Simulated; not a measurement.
# SnI2 (1T monolayer): converging the G0W0 gap

Wanted: a G0W0 gap for SnI2 (1T monolayer) that is converged in bands and cutoff, or an estimate of the limit.

Program: an electronic-structure code. Level of theory: G0W0 on PBE, plane waves, PAW. Results are calculated unless marked as measured.

**1. Set-up**

The cell holds 3 atoms: 1 Sn and 2 I. Its edges and angles: a = 4.575 Å, b = 4.575 Å, c = 30.600 Å, α = 90.0°, β = 90.0°, γ = 120.0°. Vacuum lies along c.

The structure was relaxed with PBE. The runs that relaxed it are not among those shown. Spin-orbit coupling is left out unless a step names it. The default PAW set here is soft_2. Its files were made with PBE. The Coulomb interaction is cut off across the vacuum.

**2. 238 empty bands, screening to 33 eV**

G0W0 replaces the xc potential by the self-energy, built once from these orbitals. Only a window of levels is corrected, while the sums run over the empty bands that the input names.

input.yaml

```yaml
crystal:
  lattice:
    - [4.575192308, 0.0, 0.0]
    - [-2.287596154, 3.962232766, 0.0]
    - [0.0, 0.0, 30.6]
  atoms:
    - { symbol: Sn, position: [0.0, 0.0, 0.5] }
    - { symbol: I, position: [0.3333333333, 0.6666666667, 0.5603230293] }
    - { symbol: I, position: [0.6666666667, 0.3333333333, 0.4396769707] }
  periodic: [true, true, false]
kpoints:
  mp_grid: { grid: [6, 6, 1] }
hamiltonian:
  xc: pbe
scf:
  occupations: { method: fixed }
gw:
  n_empty_bands: 238
  ecut_chi: 33.0
  qp_bands: [v2, c2]
  qp_kpoints: band_edges
  screening: { model: contour_deformation }
```

Run with:

```
$ dft run input.yaml --threads 3 --pin off --max-ram 92160MiB --backend cuda --events-out ev --progress --plain --runs-dir out --devices 1 --max-vram 13GiB
```

Numbers of over 12 decimals in the logs are rounded to 6 here.

What it wrote:

```text
GPUs: using 1 of 1 available (devices: 1).
Engine: dft, x86_64-unknown-linux-gnu
Pseudopotentials: kind: paw
Pseudopotential: Sn, paw, valence charge 14, recommended cutoff 420 eV (normal), Sn.paw
Pseudopotential: I, paw, valence charge 17, recommended cutoff 420 eV (normal), I.paw
Functional definition: PBE
  parameter kappa = 0.804
  parameter beta = 0.066725
  exchange = pbe_x(kappa = kappa, mu = beta*pi^2/3)
  correlation = pbe_c(beta = beta)
device memory: the entry about to start is reckoned to put 4.3 GiB on a device that reports 54.5 GiB free (of which the cap on the GPU budget leaves the run 13.0 GiB)
GPU FFT provider: cuFFT
GPU libraries: cuBLAS 13.8.2, cuFFT 12.4.0, cuSOLVER 12.3.4
Crystal: 3 atoms, lattice volume = 554.716 Å³
Basis set: ecut = 420 eV, 10873 PW (Γ)
Bands: 29, of which v1, the nominal top of the filled ones, is band 24 counted from 1 (23 counted from 0)
Symmetry: 12 space group operations
Space group: P-3m1 (ITA 164), of the structure as read, at distance tolerance 8.2e-5 Å
k-points: 7 of 36
Non-local potential: Sn, projectors of the file, l = 0: 2, l = 1: 2, l = 2: 2, l = 3: 2
Non-local potential: I, projectors of the file, l = 0: 2, l = 1: 2, l = 2: 2, l = 3: 2
PAW form: soft (Blöchl's): semilocal exchange-correlation on the pseudo side does not see the compensation charge
PAW one-centre angular grid: Sn, 590 points (default); XC on 64 Gauss nodes
PAW one-centre angular grid: I, 590 points (default); XC on 64 Gauss nodes
Initial density: superposition of atomic densities (neutral atoms: chi_scale 0, normalization atom), corrected by the library's trained network
Initial wavefunctions: pseudopotential atomic-orbital guess
GPU buffer pool allocated for 221184 grid points (all kernels)
GPU transforms: local potential and band sums: pruned to the plane-wave sphere, on 30×32×216
Functional: x = pbe(κ = 0.804, μ = 0.219515), c = pbe(β = 0.066725)
SCF iter   1: F=—  HF=-21051.623988 eV  |F-HF|=—  |Δ(HF+E_count)|=         —  Δρ=5.90e-4  dr2=7.67e-3  ethr=1.77e-3  ⟨swp⟩=6.1  Hψ=872  notcnv=0  defer=17
preconditioner: auto → Resta (q_TF=auto, 1.814 Å⁻¹)  ε∞=1.6  [insulator: Δε(μ)=2.051 eV  Ē_g=8.856 eV  n_scr=70 (ndim 8)  ℏωp=6.7 eV  f_vac=0.757  ε∞_Penn≈1.6  vacuum switching on, ρ_ref=5.7e-3 e/Å³]
SCF iter   2: F=—  HF=-21051.619779 eV  |F-HF|=—  |Δ(HF+E_count)|=   4.21e-3  Δρ=3.66e-4  dr2=1.02e-3  ethr=1.60e-5  ⟨swp⟩=4.3  Hψ=496  notcnv=0  defer=20
SCF iter   3: F=—  HF=-21051.619830 eV  |F-HF|=—  |Δ(HF+E_count)|=   5.16e-5  Δρ=1.69e-4  dr2=1.64e-4  ethr=2.12e-6  ⟨swp⟩=2.9  Hψ=319  notcnv=0  defer=20
SCF iter   4: F=—  HF=-21051.620097 eV  |F-HF|=—  |Δ(HF+E_count)|=   2.66e-4  Δρ=5.60e-5  dr2=2.52e-5  ethr=3.43e-7  ⟨swp⟩=3.3  Hψ=476  notcnv=0  defer=20
SCF iter   5: F=—  HF=-21051.620096 eV  |F-HF|=—  |Δ(HF+E_count)|=   7.64e-7  Δρ=2.29e-5  dr2=2.46e-6  ethr=5.25e-8  ⟨swp⟩=3.0  Hψ=403  notcnv=0  defer=20
SCF iter   6: F=—  HF=-21051.620100 eV  |F-HF|=—  |Δ(HF+E_count)|=   3.56e-6  Δρ=5.85e-6  dr2=1.49e-7  ethr=5.13e-9  ⟨swp⟩=2.0  Hψ=364  notcnv=0  defer=20
SCF iter   7: F=-21051.620100 eV  HF=-21051.620100 eV  |F-HF|=3.34e-8  |Δ(HF+E_count)|=   1.13e-7  Δρ=1.17e-6  dr2=1.14e-8  ethr=2.08e-10  ⟨swp⟩=21.6  Hψ=1246  notcnv=0
SCF 1 converged in 7 iterations: F = -21051.620100 eV  dr2 = 1.14e-8
  greatest PAW one-centre occupation: 0.999 electrons in one spin orbital (limit 2), on the I atom at site 2 (counted from 0), in its partial waves of l = 2
device memory: the entry about to start is reckoned to put 5.6 GiB (of the 5.7 GiB reckoned in all, the device holds 0.1 GiB already) on a device that reports 50.1 GiB free (of which the cap on the GPU budget leaves the run 12.9 GiB)
NSCF: frozen V_eff on 7 k-points
the band table was solved once the SCF had ended and its energy, with any forces and stress, was formed, with the checks that follow a solve (1348 applications of the Hamiltonian). They found nothing against the state; the energy, forces and stress were not computed again (output.eigenvalues in the input reference)
device memory: the entry about to start is reckoned to put 5.1 GiB on a device that reports 49.2 GiB free (of which the cap on the GPU budget leaves the run 13.0 GiB)
NSCF: frozen V_eff on 7 k-points
G₀W₀ screening: q 1/7
[... further progress lines ...]
SCF converged after 7 iterations
Free energy (F): -21051.620100 eV
Harris-Foulkes:  -21051.620100 eV  (|F-HF|=3.34e-8)
Internal energy: -21051.620100 eV  (E = F + TS)
E sigma→0 (E₀):  -21051.620100 eV
Fermi energy:    -6.032499 eV
--- Per-component energies (eV) ---
  E_band       = -1453.591735
  E_kinetic    = 560.192714
  E_local      = -71560.102777  (includes V_loc(G=0)·N_el)
  E_nonlocal   = -215.226176
  E_hartree    = 35646.408391
  E_xc         = -638.488422
  E_vxc        = -352.173914  (∫ρ·V_xc dr)
  E_paw        = -13763.143912  (= ΣΔE_a)
  E_vpaw       = -1179.092906  (= ΣTr[D̂ρ^β])
  E_aug_tail   = -0.000015  (compensation charges beyond the density's cutoff)
  E_ewald      = 28918.740098
  E_smearing   = -0.000000  (= −TS)
  E_closure    = -0.000000  (closes the sum)
  Σ components = -21051.620100   (vs F -21051.620100, Δ=0.00e0)
--- Band table (eV; the first three rows and the last of 7) ---
  k-point 0: bands = [... 20 lower, -7.1555, -6.9794, -6.9794, -6.3960, -3.9577, -3.0901, -3.0901, -0.5982, ... 1 higher]
  k-point 1: bands = [... 20 lower, -7.4837, -7.2934, -6.9290, -6.0361, -3.4742, -2.9083, -2.8471, -0.3415, ... 1 higher]
  k-point 2: bands = [... 20 lower, -7.8854, -7.2262, -7.0175, -6.3367, -3.2225, -2.5088, -2.2477, -0.5199, ... 1 higher]
  k-point 6: bands = [... 20 lower, -8.5319, -7.2834, -7.2834, -6.1168, -2.4819, -2.4819, -1.9944, 0.7858, ... 1 higher]
--- G₀W₀: contour deformation, 6 samples at zero and on the imaginary axis and 2 off it, 36 q-points, 238 empty bands' worth ---
  eigenvalues of the whole cell's RPA ε∞ on this k-mesh (on a slab, of 1 + 4πα/V) = 1.1769, 2.3119, 2.3119; static W/v taken at q = 0 is 0.613809
  gw.qp_kpoints: band_edges: 7 of 7 stored k-points solved, in 1 pass; an edge of the gap read off the rows below is read off those points alone
    ik  band        ε_KS         Σx   Σc(E_QP)       V_xc       Z   E_QP_lin       E_QP  E_QP is
     0    23     -6.9794   -17.1636     2.2490   -14.3992  0.7349    -7.5033    -7.4948  root
     0    24     -6.3960   -15.8794     1.4320   -14.0312  0.7553    -6.8166    -6.8122  root
     0    25     -3.9577    -7.1254    -2.8473   -10.7299  0.7802    -3.1876    -3.2005  root
     0    26     -3.0901    -8.1136    -2.9034   -11.9465  0.7659    -2.1383    -2.1607  root
     1    23     -6.9290   -17.2199     2.2616   -14.4501  0.7345    -7.4454    -7.4371  root
     1    24     -6.0361   -16.6354     1.4766   -14.8158  0.7561    -6.3819    -6.3791  root
     1    25     -3.4742    -7.5644    -2.8533   -11.2451  0.7747    -2.6303    -2.6468  root
     1    26     -2.9083    -8.2472    -2.8934   -12.0601  0.7662    -1.9659    -1.9888  root
     2    23     -7.0175   -17.1173     2.2864   -14.3030  0.7326    -7.5545    -7.5454  root
     2    24     -6.3367   -16.0246     1.5245   -14.0801  0.7509    -6.7614    -6.7568  root
     2    25     -3.2225    -7.7874    -2.8413   -11.4773  0.7731    -2.3560    -2.3740  root
     2    26     -2.5088    -8.7092    -2.9850   -12.7009  0.7579    -1.4720    -1.5021  root
     3    23     -7.0772   -17.0604     2.3027   -14.2186  0.7314    -7.6258    -7.6161  root
     3    24     -6.6026   -15.8381     1.6471   -13.7134  0.7458    -7.0866    -7.0801  root
     3    25     -3.1532    -7.7419    -2.8552   -11.4446  0.7721    -2.2877    -2.3058  root
     3    26     -2.4073    -8.7268    -2.9927   -12.7323  0.7572    -1.3634    -1.3944  root
     4    23     -7.1039   -16.8900     2.3284   -14.0046  0.7300    -7.6715    -7.6608  root
     4    24     -6.0325   -16.6436     1.5022   -14.7925  0.7549    -6.3842    -6.3813  root
     4    25     -3.0000    -8.0517    -2.9246   -11.8887  0.7668    -2.0656    -2.0876  root
     4    26     -2.7387    -8.3213    -2.8860   -12.1339  0.7670    -1.7884    -1.8122  root
     5    23     -7.1454   -16.8877     2.3361   -13.9839  0.7293    -7.7241    -7.7130  root
     5    24     -6.2160   -16.4125     1.5785   -14.4378  0.7516    -6.6162    -6.6122  root
     5    25     -2.7387    -8.3083    -2.9337   -12.1750  0.7646    -1.7814    -1.8057  root
     5    26     -2.5308    -8.3243    -2.9523   -12.2373  0.7622    -1.5434    -1.5701  root
     6    23     -7.2834   -16.7294     2.3731   -13.7692  0.7260    -7.8828    -7.8704  root
     6    24     -6.1168   -16.4595     1.5528   -14.5252  0.7528    -6.5020    -6.4983  root
     6    25     -2.4819    -8.3505    -2.9610   -12.2721  0.7623    -1.4942    -1.5213  root
     6    26     -2.4819    -8.3505    -2.9610   -12.2721  0.7623    -1.4942    -1.5213  root
```

Elapsed: 28 s, on 1 × NVIDIA H100 80GB HBM3 (shared by 6 runs) with 3 threads of AMD EPYC 7R13 (Zen 3), shared host; peak memory 1.6 GiB.

This step gave:

```yaml
bands_summed: 262
plane_waves_in_the_screening_matrix: 245
q_points_in_the_mesh: 36
g0w0_gap_on_the_mesh: 3.179 eV
k_of_the_valence_top: 0, 0.1667, 0
k_of_the_conduction_bottom: 0, 0, 0
starting_gap_on_the_mesh: 2.075 eV
z_at_the_valence_top: 0.7561
z_at_the_conduction_bottom: 0.7802
least_direct_g0w0_gap_on_the_computed_points: 3.612 eV
```

The gap on the mesh goes from 2.07 eV to 3.18 eV, a correction of +1.10 eV. Between the two edge states, bare exchange in place of the xc potential would open the gap by 5.42 eV, and correlation takes back 4.32 eV.

**3. 675 empty bands, screening to 66 eV**

Bands and screening cutoff are moved together, since each hides the error of the other.

input.yaml: that of step 2 with these lines changed.

```diff
@@ -17,4 +17,4 @@
 gw:
-  n_empty_bands: 238
-  ecut_chi: 33.0
+  n_empty_bands: 675
+  ecut_chi: 66.0
   qp_bands: [v2, c2]
```

What it wrote:

```text
GPUs: using 1 of 1 available (devices: 1).
[...]
GPU FFT provider: cuFFT
GPU libraries: cuBLAS 13.8.2, cuFFT 12.4.0, cuSOLVER 12.3.4
Crystal: 3 atoms, lattice volume = 554.716 Å³
Basis set: ecut = 420 eV, 10873 PW (Γ)
Bands: 29, of which v1, the nominal top of the filled ones, is band 24 counted from 1 (23 counted from 0)
Symmetry: 12 space group operations
[...]
k-points: 7 of 36
[...]
GPU buffer pool allocated for 221184 grid points (all kernels)
[...]
SCF iter   1: F=—  HF=-21051.623988 eV  |F-HF|=—  |Δ(HF+E_count)|=         —  Δρ=5.90e-4  dr2=7.67e-3  ethr=1.77e-3  ⟨swp⟩=6.1  Hψ=872  notcnv=0  defer=17
[...]
SCF iter   7: F=-21051.620100 eV  HF=-21051.620100 eV  |F-HF|=3.34e-8  |Δ(HF+E_count)|=   1.13e-7  Δρ=1.17e-6  dr2=1.14e-8  ethr=2.08e-10  ⟨swp⟩=21.6  Hψ=1246  notcnv=0
SCF 1 converged in 7 iterations: F = -21051.620100 eV  dr2 = 1.14e-8
[...]
NSCF: frozen V_eff on 7 k-points
[...]
WARN: eigensolver did not converge (k=0): 2 band(s) unlocked after 6 eigensolves, warm-restarted (20 sweeps on the last) at ethr=1.10e-11 eV (storage-precision floor; scheduled 1.00e-12 eV) (lowest unlocked band 702, counted from 0; max residual 3.29e-4 eV among the unlocked bands, 3.29e-4 eV over every band; other slots of this pass that fall short are told together in one closing line; warning suppressed until the next SCF loop or pass starts)
G₀W₀ screening: q 1/7
[... further progress lines ...]
SCF converged after 7 iterations
Free energy (F): -21051.620100 eV
[...]
k-point 6: bands = [... 20 lower, -8.5319, -7.2834, -7.2834, -6.1168, -2.4819, -2.4819, -1.9944, 0.7858, ... 1 higher]
[...]
band pass: the eigensolver left bands unlocked in 1 slot; of largest residual, k=0: 1 band unlocked, the lowest band 703 (counted from 1), max residual 5.26e-5 eV over all its bands; `*` marks the rows of those k-points, and any row can be off: every row's sums read bands of every k-point
[...]
0    23     -6.9794   -17.1636     1.9452   -14.3992  0.7291    -7.8210    -7.7986  root *
     0    24     -6.3960   -15.8794     1.0874   -14.0312  0.7504    -7.1724    -7.1568  root *
     0    25     -3.9577    -7.1254    -3.0528   -10.7299  0.7789    -3.3996    -3.4059  root *
     0    26     -3.0901    -8.1136    -3.1907   -11.9465  0.7627    -2.4382    -2.4480  root *
     1    23     -6.9290   -17.2199     1.9546   -14.4501  0.7286    -7.7664    -7.7442  root
     1    24     -6.0361   -16.6354     1.1016   -14.8158  0.7504    -6.7671    -6.7540  root
     1    25     -3.4742    -7.5644    -3.0887   -11.2451  0.7726    -2.8744    -2.8822  root
     1    26     -2.9083    -8.2472    -3.1640   -12.0601  0.7632    -2.2489    -2.2594  root
     2    23     -7.0175   -17.1173     1.9878   -14.3030  0.7269    -7.8675    -7.8441  root
     2    24     -6.3367   -16.0246     1.1783   -14.0801  0.7461    -7.1194    -7.1030  root
     2    25     -3.2225    -7.7874    -3.0794   -11.4773  0.7706    -2.6035    -2.6121  root
     2    26     -2.5088    -8.7092    -3.2887   -12.7009  0.7541    -1.7925    -1.8059  root
[...]
6    23     -7.2834   -16.7294     2.0963   -13.7692  0.7208    -8.1755    -8.1472  root
     6    24     -6.1168   -16.4595     1.1890   -14.5252  0.7475    -6.8770    -6.8620  root
     6    25     -2.4819    -8.3505    -3.2316   -12.2721  0.7589    -1.7792    -1.7920  root
     6    26     -2.4819    -8.3505    -3.2316   -12.2721  0.7589    -1.7792    -1.7920  root
[key lines of the parts left out:]
Fermi energy:    -6.032499 eV
```

Elapsed: 62 s, on 1 × NVIDIA H100 80GB HBM3 (shared by 6 runs) with 3 threads; peak memory 2.7 GiB.

Numbers from this step:

```
bands summed                                 : 699
plane waves in the screening matrix          : 611
q-points in the mesh                         : 36
G0W0 gap on the mesh                         : 3.348 eV
k of the valence top                         : 0, 0.1667, 0
k of the conduction bottom                   : 0, 0, 0
starting gap on the mesh                     : 2.075 eV
Z at the valence top                         : 0.7504
Z at the conduction bottom                   : 0.7789
least direct G0W0 gap on the computed points : 3.751 eV
```

Against the run with 6×6×1 mesh, 238 empty bands, screening to 33 eV, the gap moves by +0.17 eV.

**4. 1453 empty bands, screening to 110 eV**

input.yaml: that of step 3 with these lines changed.

```diff
@@ -16,5 +16,6 @@
   occupations: { method: fixed }
+  convergence: { dr2_threshold: 1.0e-10 }
 gw:
-  n_empty_bands: 675
-  ecut_chi: 66.0
+  n_empty_bands: 1453
+  ecut_chi: 110.0
   qp_bands: [v2, c2]
```

What it wrote:

```text
GPUs: using 1 of 1 available (devices: 1).
[...]
GPU FFT provider: cuFFT
GPU libraries: cuBLAS 13.8.2, cuFFT 12.4.0, cuSOLVER 12.3.4
Crystal: 3 atoms, lattice volume = 554.716 Å³
Basis set: ecut = 420 eV, 10873 PW (Γ)
Bands: 29, of which v1, the nominal top of the filled ones, is band 24 counted from 1 (23 counted from 0)
Symmetry: 12 space group operations
[...]
k-points: 7 of 36
[...]
1    26     -2.9083    -8.2472    -3.3356   -12.0600  0.7619    -2.4256    -2.4311  root
[...]
6    23     -7.2834   -16.7293     1.9050   -13.7692  0.7189    -8.3826    -8.3385  root
     6    24     -6.1169   -16.4595     0.9644   -14.5252  0.7453    -7.1135    -7.0868  root
     6    25     -2.4819    -8.3505    -3.4099   -12.2721  0.7575    -1.9635    -1.9703  root
     6    26     -2.4819    -8.3505    -3.4099   -12.2721  0.7575    -1.9635    -1.9703  root
[key lines of the parts left out:]
SCF converged after 9 iterations
Free energy (F): -21051.620100 eV
Fermi energy:    -6.032538 eV
```

Run time: 2 min. Hardware: 1 × NVIDIA H100 80GB HBM3 (shared by 6 runs) with 3 threads; peak memory 5.6 GiB; 3.1 min of CPU time.

Numbers from this step:

```yaml
bands_summed: 1477
plane_waves_in_the_screening_matrix: 1433
g0w0_gap_on_the_mesh: 3.444 eV
k_of_the_valence_top: 0, 0.1667, 0
k_of_the_conduction_bottom: 0, 0, 0
starting_gap_on_the_mesh: 2.075 eV
least_direct_g0w0_gap_on_the_computed_points: 3.826 eV
```

Against the run with 6×6×1 mesh, 675 empty bands, screening to 66 eV, the gap moves by +0.10 eV.

**5. 2669 empty bands, screening to 165 eV**

input.yaml: that of step 4 with these lines changed.

```diff
@@ -16,6 +16,5 @@
   occupations: { method: fixed }
-  convergence: { dr2_threshold: 1.0e-10 }
 gw:
-  n_empty_bands: 1453
-  ecut_chi: 110.0
+  n_empty_bands: 2669
+  ecut_chi: 165.0
   qp_bands: [v2, c2]
```

What it wrote:

```text
GPUs: using 1 of 1 available (devices: 1).
[...]
GPU FFT provider: cuFFT
GPU libraries: cuBLAS 13.8.2, cuFFT 12.4.0, cuSOLVER 12.3.4
Crystal: 3 atoms, lattice volume = 554.716 Å³
Basis set: ecut = 420 eV, 10873 PW (Γ)
Bands: 29, of which v1, the nominal top of the filled ones, is band 24 counted from 1 (23 counted from 0)
Symmetry: 12 space group operations
[...]
k-points: 7 of 36
[...]
1    26     -2.9083    -8.2472    -3.4374   -12.0601  0.7616    -2.5295    -2.5327  root
[...]
6    23     -7.2834   -16.7294     1.8042   -13.7692  0.7186    -8.4938    -8.4393  root
     6    24     -6.1168   -16.4595     0.8311   -14.5252  0.7448    -7.2549    -7.2201  root
     6    25     -2.4819    -8.3505    -3.5140   -12.2721  0.7572    -2.0701    -2.0743  root
     6    26     -2.4819    -8.3505    -3.5140   -12.2721  0.7572    -2.0701    -2.0743  root
[key lines of the parts left out:]
SCF converged after 7 iterations
Free energy (F): -21051.620100 eV
Fermi energy:    -6.032499 eV
```

Wall time 5.6 min (1 × NVIDIA H100 80GB HBM3 (shared by 6 runs) with 3 threads); peak memory 13 GiB.

This step gave:

```yaml
bands_summed: 2693
plane_waves_in_the_screening_matrix: 2681
g0w0_gap_on_the_mesh: 3.493 eV
k_of_the_valence_top: 0.1667, 0.1667, 0
k_of_the_conduction_bottom: 0, 0, 0
starting_gap_on_the_mesh: 2.075 eV
least_direct_g0w0_gap_on_the_computed_points: 3.867 eV
```

Against the run with 6×6×1 mesh, 1453 empty bands, screening to 110 eV, the gap moves by +0.05 eV.

(Continued in part 2 of 2.)

[Paths, hosts, dates, memory and timing lines, banners, echoed tables and standing remarks are left out of the program output.]

[Logs are printed without paths, hosts, clocks, repeated set-up lines and the standing remarks that a program may print on its own settings, such as how far it seeks lower states.]

[Runs of the session that timed out or met a known fault of the program may be left out.]

[Cells called generated may have been cut or substituted from an entry of the Crystallography Open Database or the Materials Project.]

[Hosts, paths, dates, database ids (printed as entryN), source tags and the programs' standing remarks are cut or masked in the printed files.]
